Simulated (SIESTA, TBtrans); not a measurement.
# 4 layers of LiF(001) between Fe(100) leads (relaxed at zero bias, lead layers held): electron transport, part 2 of 4

Aim: how much does the transmission of 4 layers of LiF(001) between Fe(100) leads (relaxed at zero bias, lead layers held) hang on the level of theory, and what does each level cost? The current runs along the third cell vector; the first and last atoms are layers of the leads.

SIESTA 5.4.2 and TBtrans 5.4.2; PBE, numerical atomic orbitals (DZP), PseudoDojo norm-conserving files converted to PSML; other levels are named step by step (the session's first sound run).

So far. Step 2 (Relaxing the channel): The path lists 3 of the run's 4 geometries; the energy of the last one is missing from the table. From the first geometry to the last the energy changes by -0.0697 eV. Step 3 (The electrode): SIESTA lists orbital radii in bohr. The longest on the lead's atoms, 6.58 bohr, is 3.48 Å, so two such orbitals overlap up to 6.96 Å; the nearest atoms of layers two apart are 10.11 Å apart.

### Step 4. The junction at zero bias, case PBE, DZP, periodic

This step: PBE, numerical atomic orbitals (DZP), PseudoDojo norm-conserving files converted to PSML; periodic run of the junction (SIESTA 5.4.2).

System of this step: 4 layers of LiF(001) between Fe(100) leads as built, then relaxed. The cell holds 24 atoms: 16 Fe, 4 F and 4 Li. Its edges and angles: a = 2.830 Å, b = 2.830 Å, c = 31.715 Å, α = 90.0°, β = 90.0°, γ = 90.0°. Regions: left electrode layer, 6 atoms (6 Fe); scattering region, 12 atoms (4 Fe, 4 F and 4 Li); right electrode layer, 6 atoms (6 Fe). The structure's axis is c.

The junction runs as a periodic cell, and its Hamiltonian is saved for the transmission.

The input, DEV.fdf:

```
SystemLabel DEV
NumberOfAtoms 24
NumberOfSpecies 3
%block ChemicalSpeciesLabel
  1 26 Fe
  2 9 F
  3 3 Li
%endblock ChemicalSpeciesLabel
LatticeConstant 1.0 Ang
%block LatticeVectors
  2.830000 0.000000 0.000000
  0.000000 2.830000 0.000000
  0.000000 0.000000 31.715000
%endblock LatticeVectors
AtomicCoordinatesFormat Ang
%block AtomicCoordinatesAndAtomicSpecies
  0.000000 0.000000 0.707500 1
  1.415000 1.415000 2.122500 1
  0.000000 0.000000 3.537500 1
  1.415000 1.415000 4.952500 1
  0.000000 0.000000 6.367500 1
  1.415000 1.415000 7.782500 1
  0.000000 -0.000000 9.214187 1
  1.415000 1.415000 10.567949 1
  1.415000 1.415000 12.847763 2
  0.000000 0.000000 12.795504 3
  0.000000 0.000000 14.843518 2
  1.415000 1.415000 14.847276 3
  1.415000 1.415000 16.871431 2
  0.000000 0.000000 16.867792 3
  0.000000 0.000000 18.867195 2
  1.415000 1.415000 18.919519 3
  0.000000 0.000000 21.147017 1
  1.415000 1.415000 22.500883 1
  0.000000 0.000000 23.932500 1
  1.415000 1.415000 25.347500 1
  0.000000 0.000000 26.762500 1
  1.415000 1.415000 28.177500 1
  0.000000 0.000000 29.592500 1
  1.415000 1.415000 31.007500 1
%endblock AtomicCoordinatesAndAtomicSpecies
%block DM.InitSpin
  1 2.50
  2 2.50
  3 2.50
  4 2.50
  5 2.50
  6 2.50
  7 2.50
  8 2.50
  17 2.50
  18 2.50
  19 2.50
  20 2.50
  21 2.50
  22 2.50
  23 2.50
  24 2.50
%endblock DM.InitSpin
XC.Functional GGA
XC.Authors PBE
PAO.BasisSize DZP
PAO.EnergyShift 0.01 Ry
PAO.SplitNorm 0.15
Mesh.Cutoff 300 Ry
ElectronicTemperature 300 K
Spin polarized
MaxSCFIterations 200
SCF.MustConverge true
SCF.DM.Tolerance 0.0001
SCF.H.Tolerance 0.001 eV
SCF.Mixer.Method Pulay
SCF.Mixer.Weight 0.05
SCF.Mixer.History 10
WriteMullikenPop 1
PAO.Polarization.NonPerturbative true
%block kgrid.MonkhorstPack
  10 0 0 0.0
  0 10 0 0.0
  0 0 2 0.0
%endblock kgrid.MonkhorstPack
%block TS.Elecs
  Left
  Right
%endblock TS.Elecs
%block TS.Elec.Left
  HS ELEC.TSHS
  DM-init bulk
  chemical-potential Left
  semi-inf-direction -A3
  electrode-position 1
  bulk true
  Eta 0.0001 eV
  Out-of-core true
  tbt.Out-of-core false
%endblock TS.Elec.Left
%block TS.Elec.Right
  HS ELEC.TSHS
  DM-init bulk
  chemical-potential Right
  semi-inf-direction +A3
  electrode-position end -1
  bulk true
  Eta 0.0001 eV
  Out-of-core true
  tbt.Out-of-core false
%endblock TS.Elec.Right
%block TS.ChemPots
  Left
  Right
%endblock TS.ChemPots
%block TS.ChemPot.Left
  mu V/2
  contour.eq
    begin
      C-Left
      T-Left
    end
%endblock TS.ChemPot.Left
%block TS.Contour.C-Left
  part circle
  from -110.0 eV + V/2 to -10 kT + V/2
  points 40
  method g-legendre
%endblock TS.Contour.C-Left
%block TS.Contour.T-Left
  part tail
  from prev to inf
  points 10
  method g-fermi
%endblock TS.Contour.T-Left
%block TS.ChemPot.Right
  mu -V/2
  contour.eq
    begin
      C-Right
      T-Right
    end
%endblock TS.ChemPot.Right
%block TS.Contour.C-Right
  part circle
  from -110.0 eV - V/2 to -10 kT - V/2
  points 40
  method g-legendre
%endblock TS.Contour.C-Right
%block TS.Contour.T-Right
  part tail
  from prev to inf
  points 10
  method g-fermi
%endblock TS.Contour.T-Right
TS.Elecs.Neglect.Principal true
TS.Contours.Eq.Pole 2.5 eV
%block TS.Contours.nEq
  neq
%endblock TS.Contours.nEq
%block TS.Contour.nEq.neq
  part line
  from -|V|/2 - 5 kT to |V|/2 + 5 kT
  delta 0.02 eV
  method mid-rule
%endblock TS.Contour.nEq.neq
Diag.ParallelOverK true
SaveElectrostaticPotential true
DM.UseSaveDM true
SolutionMethod diagon
TS.HS.Save true
```

Run with:

```
$ OMP_NUM_THREADS=1 mpirun -n 4 siesta DEV.fdf > periodic.scf0.out
```

Output:

```text
[set-up: chosen lines alone; mixer, timer, moment and ruler lines and repeats of a warning are left out throughout]
                           *  WELCOME TO SIESTA  *
reinit: Reading from file DEV.fdf
reinit: System Label: DEV
Semicore shell(s) with  8 electrons included in the valence for Fe
Semicore shell(s) with  2 electrons included in the valence for Li
# WARNING: This information might be incomplete!
siesta: System type = bulk
initatomlists: Number of atoms, orbitals, and projectors:     24   380   372
redata: Spin configuration                          = collinear
redata: Mesh Cutoff                                 =   300.0000 Ry
redata: Max. number of SCF Iter                     =      200
Total number of electrons:   296.000000
siesta: k-grid: Number of k-points = 116
Attempting to read DM from file... Failed...
InitMesh: MESH = 30 x 30 x 360 = 324000
InitMesh: Mesh cutoff (required, used) =   300.000   310.579 Ry
[...]
iscf     Eharris(eV)        E_KS(eV)     FreeEng(eV)     dDmax    Ef(eV) dHmax(eV)
   scf:    1   -57524.938638   -57884.484665   -57884.529072  0.501895 -2.357415 84.184272
   scf:    2   -24537.321572   -47330.324359   -47330.378828  0.936962 -3.624615910.838645
   scf:    3   -48491.341037   -56936.497472   -56936.536495  0.912647 -2.986659327.935253
   scf:    4   -58027.830762   -57811.244945   -57811.284964  0.433257 -3.338433 99.171069
   scf:    5   -58034.565290   -58009.242719   -58009.291801  0.299764 -3.772287 14.072141
   scf:    6   -57893.996671   -57974.786192   -57974.827435  0.137738 -4.073187 62.976558
   scf:    7   -58018.424007   -58019.892122   -58019.942658  0.116499 -4.297284 12.891846
   scf:    8   -58018.844081   -58024.309249   -58024.350531  0.124736 -4.806989 18.638956
   scf:    9   -58025.942279   -58026.691513   -58026.733319  0.058280 -4.986874 14.977830
   scf:   10   -58030.068397   -58031.026960   -58031.076671  0.085439 -5.380266  4.220762
   scf:   11   -58027.058707   -58030.424030   -58030.465840  0.075497 -5.299661 10.171766
   scf:   12   -58031.253133   -58030.930413   -58030.971269  0.013799 -5.213097  7.201036
   scf:   13   -58032.222226   -58031.932931   -58031.977645  0.033437 -5.195800  2.120767
   scf:   14   -58031.875090   -58031.919372   -58031.963899  0.005746 -5.199235  2.255111
   scf:   15   -58032.007659   -58031.979456   -58032.024419  0.004196 -5.196930  0.836081
   scf:   16   -58032.010143   -58031.995455   -58032.039927  0.003034 -5.196674  0.972030
   scf:   17   -58032.173935   -58032.081849   -58032.124038  0.020378 -5.181238  0.929108
   scf:   18   -58032.093326   -58032.089730   -58032.132153  0.002197 -5.180570  0.611067
   scf:   19   -58032.119078   -58032.104790   -58032.146937  0.005583 -5.181223  0.429303
   scf:   20   -58032.107535   -58032.106271   -58032.148316  0.000904 -5.181007  0.504786
   scf:   21   -58032.118123   -58032.112472   -58032.153934  0.004901 -5.181424  0.755619
   scf:   22   -58032.124925   -58032.119211   -58032.160401  0.002196 -5.179177  0.451280
   scf:   23   -58032.123207   -58032.122550   -58032.163516  0.001506 -5.175795  0.091465
   scf:   24   -58032.123822   -58032.123257   -58032.164017  0.000774 -5.172976  0.098400
   scf:   25   -58032.123089   -58032.123394   -58032.164089  0.000348 -5.173546  0.101663
   scf:   26   -58032.123915   -58032.123662   -58032.164201  0.000520 -5.173058  0.148301
   scf:   27   -58032.124192   -58032.123948   -58032.164405  0.000553 -5.172540  0.098435
   scf:   28   -58032.124989   -58032.124478   -58032.164690  0.001010 -5.170996  0.057297
   scf:   29   -58032.124476   -58032.124488   -58032.164718  0.000255 -5.170723  0.055642
   scf:   30   -58032.124640   -58032.124566   -58032.164770  0.000143 -5.170508  0.038559
   scf:   31   -58032.124883   -58032.124734   -58032.164909  0.000469 -5.169858  0.026137
   scf:   32   -58032.124812   -58032.124773   -58032.164953  0.000239 -5.169842  0.021876
   scf:   33   -58032.124994   -58032.124884   -58032.165003  0.000319 -5.169918  0.013705
   scf:   34   -58032.125155   -58032.125019   -58032.165061  0.000422 -5.169828  0.012756
   scf:   35   -58032.125118   -58032.125068   -58032.165090  0.000288 -5.169775  0.012288
   scf:   36   -58032.125163   -58032.125115   -58032.165112  0.000226 -5.169831  0.007223
   scf:   37   -58032.125115   -58032.125115   -58032.165119  0.000150 -5.170054  0.008529
   scf:   38   -58032.125151   -58032.125133   -58032.165124  0.000052 -5.170000  0.008495
   scf:   39   -58032.125322   -58032.125226   -58032.165146  0.000262 -5.169852  0.004716
   scf:   40   -58032.125318   -58032.125271   -58032.165157  0.000207 -5.169919  0.004377
   scf:   41   -58032.125394   -58032.125332   -58032.165168  0.000248 -5.169785  0.003492
   scf:   42   -58032.125356   -58032.125344   -58032.165171  0.000071 -5.169778  0.002877
   scf:   43   -58032.125352   -58032.125348   -58032.165172  0.000046 -5.169794  0.002730
   scf:   44   -58032.125360   -58032.125354   -58032.165175  0.000092 -5.169822  0.002931
   scf:   45   -58032.125408   -58032.125381   -58032.165179  0.000214 -5.169838  0.001873
   scf:   46   -58032.125422   -58032.125401   -58032.165182  0.000229 -5.169808  0.001849
   scf:   47   -58032.125452   -58032.125426   -58032.165184  0.000124 -5.169752  0.000753
   scf:   48   -58032.125433   -58032.125429   -58032.165184  0.000041 -5.169760  0.000778
SCF Convergence by DM+H criterion
max |DM_out - DM_in|         :     0.0000407190
max |H_out - H_in|      (eV) :     0.0007780185
SCF cycle converged after 48 iterations
[...]
siesta: E_KS(eV) =           -58032.1254
[...]
Max    0.258610    constrained
[...]
siesta: Final energy (eV):
siesta:  Band Struct. =  -10405.657405
siesta:       Kinetic =   27452.575222
siesta:       Hartree =   71145.719299
siesta:         Edftu =       0.000000
siesta:       Eso     =       0.000000
siesta:    Ext. field =       0.000000
siesta:         Exch. =   -8078.987791
siesta:         Corr. =    -462.900965
siesta:     Bulk bias =       0.000000
siesta:   Exch.-corr. =   -8541.888756
siesta:  Ion-electron = -171448.974259
siesta:       Ion-ion =   23360.443064
siesta:       Ekinion =       0.000000
siesta: D3 dispersion =       0.000000
siesta:         Total =  -58032.125429
siesta:         Fermi =      -5.169760
siesta: Atomic forces (eV/Ang):
siesta:      1   -0.000000   -0.000000   -0.043279
siesta:      2   -0.000000   -0.000000   -0.005523
siesta:      3    0.000000    0.000000   -0.073185
siesta:      4   -0.000000    0.000000   -0.033679
siesta:      5    0.000000    0.000000   -0.222741
siesta:      6   -0.000000    0.000000   -0.258610
siesta:      7   -0.000000   -0.000000    0.138161
siesta:      8   -0.000000    0.000000   -0.082980
siesta:      9   -0.000000   -0.000000    0.015073
siesta:     10    0.000000    0.000000   -0.012752
siesta:     11    0.000000   -0.000000    0.012550
siesta:     12    0.000000    0.000000    0.055772
siesta:     13   -0.000000    0.000000   -0.012143
siesta:     14    0.000000    0.000000   -0.056170
siesta:     15    0.000000    0.000000   -0.014975
siesta:     16   -0.000000   -0.000000    0.012733
siesta:     17   -0.000000   -0.000000    0.083114
siesta:     18    0.000000   -0.000000   -0.137772
siesta:     19    0.000000    0.000000    0.258523
siesta:     20    0.000000    0.000000    0.222481
siesta:     21    0.000000   -0.000000    0.033496
siesta:     22    0.000000    0.000000    0.073185
siesta:     23    0.000000    0.000000    0.005529
siesta:     24    0.000000    0.000000    0.043276
siesta: ----------------------------------------
siesta:    Tot   -0.000000    0.000000    0.000084
[...]
WARNING: BASIS_ENTHALPY and BASIS_HARRIS_ENTHALPY files are deprecated. They will be removed in future releases.
[...]
Mulliken Atomic Populations:
Atom #   charge [q] valence [e]      Sz [e]  Species
     1    -0.000438   16.000438    2.201503  Fe
     2     0.000036   15.999964    2.217541  Fe
     3    -0.001683   16.001683    2.228678  Fe
     4     0.000364   15.999636    2.250958  Fe
     5    -0.004530   16.004530    2.287587  Fe
     6     0.022529   15.977471    2.435259  Fe
     7    -0.186335   16.186335    2.355645  Fe
     8     0.338720   15.661280    3.069591  Fe
     9    -0.341314    7.341314    0.024042  F
    10     0.158113    2.841887   -0.048140  Li
    11    -0.398137    7.398137    0.000385  F
    12     0.412691    2.587309    0.006619  Li
    13    -0.398139    7.398139    0.000385  F
    14     0.412690    2.587310    0.006619  Li
    15    -0.341321    7.341321    0.024040  F
    16     0.158064    2.841936   -0.048144  Li
    17     0.338730   15.661270    3.069613  Fe
    18    -0.186296   16.186296    2.355693  Fe
    19     0.022498   15.977502    2.435157  Fe
    20    -0.004520   16.004520    2.287570  Fe
    21     0.000363   15.999637    2.250948  Fe
    22    -0.001682   16.001682    2.228678  Fe
    23     0.000037   15.999963    2.217540  Fe
    24    -0.000438   16.000438    2.201503  Fe
-------------------------------------------
 Total    -0.000000               38.059272
[...]
Job completed
Job completed
```

The job ended after 9 min (4 MPI ranks of Arm Neoverse V2, shared host; peak memory 1.2 GiB).

This step gave:

- free energy: -58032.1652 eV
- Fermi energy: -5.170 eV
- orbitals: 380

Mulliken moment by atom:

| atom | Mulliken moment (μB) |
| --- | --- |
| Fe1 | 2.20 |
| Fe2 | 2.22 |
| Fe3 | 2.23 |
| Fe4 | 2.25 |
| Fe5 | 2.29 |
| Fe6 | 2.44 |
| Fe7 | 2.36 |
| Fe8 | 3.07 |
| F9 | 0.02 |
| Li10 | -0.05 |
| F11 | 0.00 |
| Li12 | 0.01 |
| F13 | 0.00 |
| Li14 | 0.01 |
| F15 | 0.02 |
| Li16 | -0.05 |
| Fe17 | 3.07 |
| Fe18 | 2.36 |
| Fe19 | 2.44 |
| Fe20 | 2.29 |
| Fe21 | 2.25 |
| Fe22 | 2.23 |
| Fe23 | 2.22 |
| Fe24 | 2.20 |

This run is periodic; the leads' self-energies come in only at the next step.

[end of part 2 of 4]

[Logs are printed without paths, hosts, clocks, repeated set-up lines and the standing remarks that a program may print on its own settings, such as how far it seeks lower states.]

[Hosts, paths, dates, database ids (printed as entryN), source tags and the programs' standing remarks are cut or masked in the printed files.]

[The hand estimate by Mott's formula is printed only where it lies within 25 % of the full integral.]
